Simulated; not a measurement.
# Simulated STM of W2COS MXene, 2 layers, AA, part 2 of 2

What would an STM show on W2COS MXene, 2 layers, AA at several biases?

Plane-wave DFT, PBE-D3(BJ), built-in PAW (the session's first sound run).

So far. Step 2 (Relaxation): The lattice constant a goes from 3.125 to 3.159 Å.

### Step 3. Images and spectra (continued)

Projected DOS per atom over height of the atomic layer and energy from the Fermi level. Layers: S W C W O S W C W O from below.

Ten even steps from '0' (0.05 states/eV) to '9' (2.83 states/eV), each cell a mean:
```
0000000000
0000000000
0201002010
0101001010
2504036141
1907118061
0415004150
0204003050
0205002050
0102001020
0101001010
0101001010
1101011010
0000000000
1101011010
2100121001
2100022001
5200252102
4100231001
2100121001
2201322013
3312722129
```
Columns: height of the atomic layer (Å) from 8.5 to 21.1 (not evenly spaced); rows upwards: energy from the Fermi level (eV) from -4.97 to 3.92.

Band density in the ca plane at fractional y = 0.333, with atoms of W and O within 0.2 Å of it.

Ten steps, logarithmic in the rise over the least value, from '0' (0.00 Å⁻³) to '9' (0.24 Å⁻³), each cell a mean:
```
00000000000000001123444677655554344321123445
00000000000000000011246777765433688641111246
00000000000000000000247877875323899842100247
00000000000000000112246777765433688631112346
00000000000000001233444677655565344321234444
00000000000000001245554455555677532111245554
00000000000000001345554344445578642111345654
00000000000000001235554456555677532111245554
```
Columns run along c (16.0 Å, from fractional 0.04 to 0.59 of the cell), rows up along a (3.2 Å). Atoms in or near the plane, at fractional coordinates: W at (0.34, 0.67), O at (0.45, 0.67).

Band density in the ca plane at fractional y = 0.333, with atoms of W and O within 0.2 Å of it.

Values in Å⁻³, 5 rows by 16 columns, each cell a mean:
```
0.00 0.00 0.00 0.00 0.00 0.01 0.03 0.11 0.06 0.04 0.05 0.05 0.01 0.02 0.06 0.12
0.00 0.00 0.00 0.00 0.00 0.00 0.06 0.12 0.11 0.02 0.20 0.18 0.00 0.01 0.11 0.12
0.00 0.00 0.00 0.00 0.00 0.01 0.03 0.11 0.06 0.04 0.06 0.05 0.01 0.02 0.06 0.12
0.00 0.00 0.00 0.00 0.00 0.03 0.04 0.04 0.04 0.07 0.05 0.01 0.01 0.05 0.03 0.04
0.00 0.00 0.00 0.00 0.00 0.03 0.04 0.03 0.04 0.08 0.04 0.00 0.01 0.05 0.03 0.04
```
Columns run along c (16.0 Å, from fractional 0.09 to 0.63 of the cell), rows up along a (3.2 Å). Atoms in or near the plane, at fractional coordinates: W at (0.34, 0.67), O at (0.45, 0.67), W at (0.60, 0.67).

Band density in the ca plane at fractional y = 0.333, with atoms of W and O within 0.2 Å of it.

Ten steps, logarithmic in the rise over the least value, from '0' (0.00 Å⁻³) to '9' (0.69 Å⁻³), each cell a mean:
```
00000000000001234455676555433444211234455676
00000000000000112466777654336887421112466777
00000000000000002467667753237999521002467667
00000000000000123466776654335787421123466776
00000000000011344555665555543443212344555665
00000000000012455554454445665321112455554444
00000000000012456544344444675321013456544344
00000000000012355554554455654321112455554554
```
Columns run along c (16.0 Å, from fractional 0.09 to 0.63 of the cell), rows up along a (3.2 Å). Atoms in or near the plane, at fractional coordinates: W at (0.34, 0.67), O at (0.45, 0.67), W at (0.60, 0.67).

By hand: a state at energy E under a flat barrier decays with κ = 0.512 √(barrier in eV) Å⁻¹. For the window at +1.2 V the mean barrier is 5.77 − (+0.60) = 5.17 eV, so κ = 1.17 Å⁻¹ for states at the zone centre; the fit gives 1.30 Å⁻¹. It is larger, as for states with momentum along the surface, which decay faster.

Over the biases and setpoints the corrugation runs from 0.026 to 0.42 Å.

### Step 4. The same run with other settings

A run with a changed input: it repeats the earlier run that gave the images with kpoints.mp_grid.grid from [24, 24, 1] to [6, 6, 1]; its output block differs too.

input.yaml

```yaml
crystal:
  lattice:
    - [3.1592163512, 0.0, 0.0]
    - [-1.5796081756, 2.7359616162, 0.0]
    - [0.0, 0.0, 29.5806703802]
  atoms:
    - { symbol: S, position: [0.3333333333, 0.6666666667, 0.2873498095] }
    - { symbol: W, position: [0.6666666667, 0.3333333333, 0.3432103891] }
    - { symbol: C, position: [0.0, 0.0, 0.3811368406] }
    - { symbol: W, position: [0.3333333333, 0.6666666667, 0.4170638111] }
    - { symbol: O, position: [0.6666666667, 0.3333333333, 0.4548404828] }
    - { symbol: S, position: [0.3333333333, 0.6666666667, 0.545287407] }
    - { symbol: W, position: [0.6666666667, 0.3333333333, 0.6008949275] }
    - { symbol: C, position: [0.0, 0.0, 0.6389613632] }
    - { symbol: W, position: [0.3333333333, 0.6666666667, 0.675046438] }
    - { symbol: O, position: [0.6666666667, 0.3333333333, 0.7126501905] }
kpoints:
  mp_grid: { grid: [6, 6, 1] }
hamiltonian:
  xc: pbe
  dispersion: d3bj
scf:
  occupations: { method: fermi_dirac, width: 0.05 }
  convergence: { dr2_threshold: 1.0e-09 }
  n_extra_bands: 18
efield:
  axis: 3
  dipole_correction: true
  ramp_position: 0.97
  ramp_width: 0.06
output:
  band_densities: [{ e_range: [-2.0, 0] }, { e_range: [0, 2.0] }]
  write_potential: true
  write_density: true
  volumetric_format: npy
```

Run with:

```
$ dft run input.yaml --threads 2 --pin off --max-ram 3072MiB --backend cpu --events-out ev --progress --plain --runs-dir out
```

The job ended after 7.4 s (2 threads of Arm Neoverse V2, shared host; peak memory 0.54 GiB; 14 s of CPU time).

| quantity | this run | earlier run | difference |
| --- | --- | --- | --- |
| work function, upper face (eV) | 5.942 | 5.773 | 0.17 |
| work function, lower face (eV) | 5.102 | 4.917 | 0.18 |
| dipole along the normal (e·Å) | -0.04011 | -0.04087 | 7.6e-4 |
| decay constant at -2 V (Å⁻¹) | 1.446 | 1.389 | 0.057 |
| corrugation at -2 V, setpoint from 2.5 Å (Å) | 0.4402 | 0.3959 | 0.044 |
| decay constant at +2 V (Å⁻¹) | 1.191 | 1.187 | 0.0042 |
| corrugation at +2 V, setpoint from 2.5 Å (Å) | 0.2054 | 0.2307 | -0.025 |

What moves beyond 0.01 in its unit (for the dipole 0.5 % and 5e-5 e·Å, for corrugations under 0.1 Å a tenth of their size): work function, lower face (+0.185 eV), work function, upper face (+0.169 eV), decay constant at -2 V (+0.0571 Å⁻¹), corrugation at -2 V, setpoint from 2.5 Å (+0.0443 Å) and dipole along the normal (+0.000762 e·Å), among others.

The change shows in the results, which are not taken further.

### Step 5. Varying the input

An input spoilt on purpose, to show how the run answers: it repeats the earlier run that gave the images with efield.amplitude to 1.5, and scf.max_iter set to 50; its output block differs too.

input.yaml: that of step 4 with these lines changed.

```diff
@@ -17,3 +17,3 @@
 kpoints:
-  mp_grid: { grid: [6, 6, 1] }
+  mp_grid: { grid: [24, 24, 1] }
 hamiltonian:
@@ -25,2 +25,3 @@
   n_extra_bands: 18
+  max_iter: 50
 efield:
@@ -30,2 +31,3 @@
   ramp_width: 0.06
+  amplitude: 1.5
 output:
```

Wall time 80 s (2 threads); peak memory 1.2 GiB; 2.7 min of CPU time.

| quantity | this run | earlier run | difference |
| --- | --- | --- | --- |
| dipole along the normal (e·Å) | 0.9715 | -0.04087 | 1.0 |
| decay constant at -2 V (Å⁻¹) | 1.890 | 1.389 | 0.50 |
| corrugation at -2 V, setpoint from 2.5 Å (Å) | 0.3972 | 0.3959 | 0.0013 |
| decay constant at +2 V (Å⁻¹) | 1.754 | 1.187 | 0.57 |
| corrugation at +2 V, setpoint from 2.5 Å (Å) | 0.2658 | 0.2307 | 0.035 |

The applied field differs between the two, so the dipoles differ in any case.

Besides the dipole, what moves beyond 0.01 in its unit (for the dipole 0.5 % and 5e-5 e·Å, for corrugations under 0.1 Å a tenth of their size): decay constant at +2 V (+0.567 Å⁻¹), decay constant at -2 V (+0.5 Å⁻¹) and corrugation at +2 V, setpoint from 2.5 Å (+0.0351 Å).

In so strong a field the program warns of density in the ramp of the sawtooth; these numbers are not the system's.

### Step 6. Outcome

```
work function                                                         : 5.77 eV
filled states, sample bias -1.2 V, setpoint the mean density at 2.5 Å : corrugation 0.33 Å, highest over O
filled states, sample bias -1.2 V, setpoint the mean density at 4 Å   : corrugation 0.081 Å, highest over O
filled states, sample bias -2 V, setpoint the mean density at 2.5 Å   : corrugation 0.40 Å, highest over O
filled states, sample bias -2 V, setpoint the mean density at 4 Å     : corrugation 0.11 Å, highest over O
filled states, sample bias -2.8 V, setpoint the mean density at 2.5 Å : corrugation 0.42 Å, highest over O
filled states, sample bias -2.8 V, setpoint the mean density at 4 Å   : corrugation 0.12 Å, highest over O
empty states, sample bias +1.2 V, setpoint the mean density at 2.5 Å  : corrugation 0.23 Å, highest over O
empty states, sample bias +1.2 V, setpoint the mean density at 4 Å    : corrugation 0.054 Å, highest over O
empty states, sample bias +2 V, setpoint the mean density at 2.5 Å    : corrugation 0.23 Å, highest over O
empty states, sample bias +2 V, setpoint the mean density at 4 Å      : corrugation 0.053 Å, highest over O
empty states, sample bias +2.8 V, setpoint the mean density at 2.5 Å  : corrugation 0.15 Å, highest over O
empty states, sample bias +2.8 V, setpoint the mean density at 4 Å    : corrugation 0.026 Å, highest over O
```

The bright spots lie over O in the filled states and over O in the empty states, with corrugations from 0.026 to 0.42 Å. Between 3 and 5 Å the density falls as exp(−2κz) with κ from 1.09 to 1.43 Å⁻¹, so the current drops by a factor of 8.9 to 17 per ångström. The Tersoff-Hamann model takes an s-wave tip and leaves out forces between tip and sample. Images nearer than 3 Å are at the edge of what it can describe. The main runs have no spin polarisation; a magnetic state could lie lower and would change these results. Spin-orbit coupling is left out, which matters for the bands of elements this heavy. The MXene's terminations sit over the metal atoms of its far layer; the site over carbon or nitrogen, which some compounds prefer, was not run.

[Logs are printed without paths, hosts, clocks, repeated set-up lines and the standing remarks that a program may print on its own settings, such as how far it seeks lower states.]

[Hosts, paths, dates, database ids (printed as entryN), source tags and the programs' standing remarks are cut or masked in the printed files.]
